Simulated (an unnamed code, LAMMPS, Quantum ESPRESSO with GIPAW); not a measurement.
# What 11B and 39K NMR sees in a model borate glass

The model is a borate glass of 43 atoms, B16K2O25, relaxed by DFT.

```xyz
43
Lattice="8.6681 -2.8189 -0.7033 -2.8189 9.3496 1.0257 -0.7033 1.0257 7.5938" Properties=species:S:1:pos:R:3 pbc="T T T"
B     4.1402    0.8817    4.0068
B     1.7905    6.2785    7.0710
B     5.2704    1.0321    7.4043
B     5.7530    1.0944    2.1793
B     4.9832    5.3444    2.8251
B     3.6345    3.3095    0.8670
B    -1.1068    4.1931    7.1737
B     4.4583    3.4232    4.4594
B     6.0638    4.0204    0.9370
B     0.7630    2.8580    3.9986
B     4.0505   -0.5408    6.0971
B     0.3827    5.1029    5.3052
B     1.3463    2.7456    1.4857
B    -2.7542    9.6456    5.0196
B    -1.1573    5.5860    3.3174
B     5.6954    4.9860    5.9500
K     1.9693    7.1161    3.1854
K    -0.8741    9.6505    0.4896
O     0.7406    3.6736    5.0658
O     7.3142    3.5214    1.4991
O    -0.0347    5.7694    4.0673
O     4.8883    6.6481    3.4049
O     4.0408    0.4411    7.1165
O     3.8549   -0.2395    4.7783
O     0.6381    1.4911    4.2980
O     4.2891    4.2728    3.3922
O     6.2644    0.5840    1.0060
O     6.2355    0.9359    6.4409
O     0.9607    3.2562    2.6955
O     0.4380    2.5287    0.4904
O     1.5650    5.8555    5.8070
O     1.4327    7.5424    7.5762
O     5.0512    3.8033    5.6347
O    -0.6977    5.1238    6.3053
O     5.6791    5.5299    7.1771
O     5.6918    5.2515    1.6989
O     4.6038    0.5509    2.7396
O    -2.2766    8.5218    5.6701
O     2.4569    5.5556    8.0273
O     2.6725    2.3739    1.2624
O     6.5538    1.8280    3.0118
O     3.9100    2.1458    4.4514
O     4.9546    3.0213    0.9672
```

Atoms are numbered through the whole cell, in this order.

```tsv
atom	surroundings	further	mean bond (Å)	bridge angle (°)
B1	B[3]	next 3 B	1.380	133
B2	B[3]	next 3 B	1.377	138
B3	B[3]	next 3 B	1.374	130
B4	B[3]	next 3 B	1.379	132
B5	B[3]	next 3 B	1.387	125
B6	B[3]	next 3 B	1.378	132
B7	B[3]	next 3 B	1.376	135
B8	B[3]	next 3 B	1.378	136
B9	B[4]	next 4 B	1.480	129
B10	B[3]	next 3 B	1.375	141
B11	B[3]	next 3 B	1.381	129
B12	B[4]	next 4 B	1.480	131
B13	B[3]	next 3 B	1.376	135
B14	B[3]	next 3 B	1.376	127
B15	B[3]	next 3 B	1.374	128
B16	B[3]	next 3 B	1.376	130
K17	K[8]	-	3.062	-
K18	K[8]	-	2.987	-
```

Q: Estimate the NMR parameters of these atoms (PBE; GIPAW shieldings, PAW field gradients).

Reference lines, from the same functional and files: 11B: δ = (94.1 − σ) / 0.982, zero at BF3·OEt2, fitted to 4 measured sites in BN, Ca(BH4)2, CaB2Si2O8 and Na2Al2B2O7, with a scatter of 0.18 ppm (standard error over the points kept). Those crystals were relaxed in atoms and cell by the unnamed code on the PAW set used for this model (soft_2). The σ that goes into the line is σ_iso plus the shape term of a spherical sample, 6.9 ppm here. NaBH4 (an ordered model of a disordered phase, 8 ppm off the line) was left out of the boron fit.

σ_iso holds no macroscopic shape term. C_Q is for 11B and 39K.

```tsv
atom	σ_iso (ppm)	span (ppm)	δ_iso (ppm)	C_Q (MHz)	η_Q
B1	73.1	11.0	14.3	2.54	0.05
B2	75.5	34.5	11.9	2.49	0.29
B3	75.5	5.7	11.9	2.18	0.15
B4	75.1	12.2	12.3	2.36	0.21
B5	70.9	35.4	16.6	2.47	0.46
B6	74.2	33.6	13.3	2.21	0.45
B7	74.8	35.2	12.6	2.57	0.46
B8	75.7	12.6	11.7	2.36	0.13
B9	88.0	6.0	-0.9	0.34	0.96
B10	77.4	36.9	10.0	2.13	0.56
B11	72.2	13.9	15.3	2.60	0.16
B12	89.1	7.6	-1.9	-0.34	0.05
B13	72.6	7.8	14.8	2.70	0.04
B14	74.8	17.0	12.6	2.38	0.01
B15	72.1	22.9	15.4	2.35	0.39
B16	73.2	28.3	14.2	2.42	0.35
K17	1235.9	37.4	-	-3.40	0.02
K18	1228.4	26.0	-	-2.48	0.25
```

Higher coordination shields B: the mean shift drops by 15 ppm for each further neighbour. Planar BO3 has the far larger coupling (P_Q 2.4 against 0.4 MHz), which broadens its line and pulls it towards the narrow BO4 line, the more so the weaker the magnet. The shares of structural units belong to this one small cell, cooled at 100 K/ps, and are not those of a real glass; strain and the lack of motion tend to raise C_Q of tetrahedral and modifier sites. The response used a single k-point, (¼, ¼, ¼). In tests on three oxide cells of about 25 atoms that left errors of 1 to 3.5 ppm on Si and Al, under 1 ppm on B, Li and H and 5 to 12 ppm on O (r.m.s., against a shifted 2×2×2 mesh); other nuclei were not tested. Spans missed by up to 10 ppm on Si and Al and by tens of ppm on O, so none are given for anions.

Wall times in the study that this comes from, which may hold more runs than are used here (PBE, K2B16O25, 43 atoms), on shared hosts:

| program | run | k-mesh | cutoff | hardware | wall time |
| --- | --- | --- | --- | --- | --- |
| unnamed code | SCF and fields at the nuclei | 2×2×2 | 420 eV | 8 threads of Arm Neoverse N1 | 21 s |

Each time is that of one step. Some steps read the files of earlier runs, which need not all be listed here.

[Logs are printed without paths, hosts, clocks, repeated set-up lines and the standing remarks that a program may print on its own settings, such as how far it seeks lower states.]

[Hosts, paths, dates, database ids (printed as entryN), source tags and the programs' standing remarks are cut or masked in the printed files.]

[Where a shifted k mesh is named, it is that of the shielding runs; field gradients and relaxations by the unnamed code can have run on the unshifted mesh.]

[This study's Quantum ESPRESSO runs used a patched development version (8.0dev).]
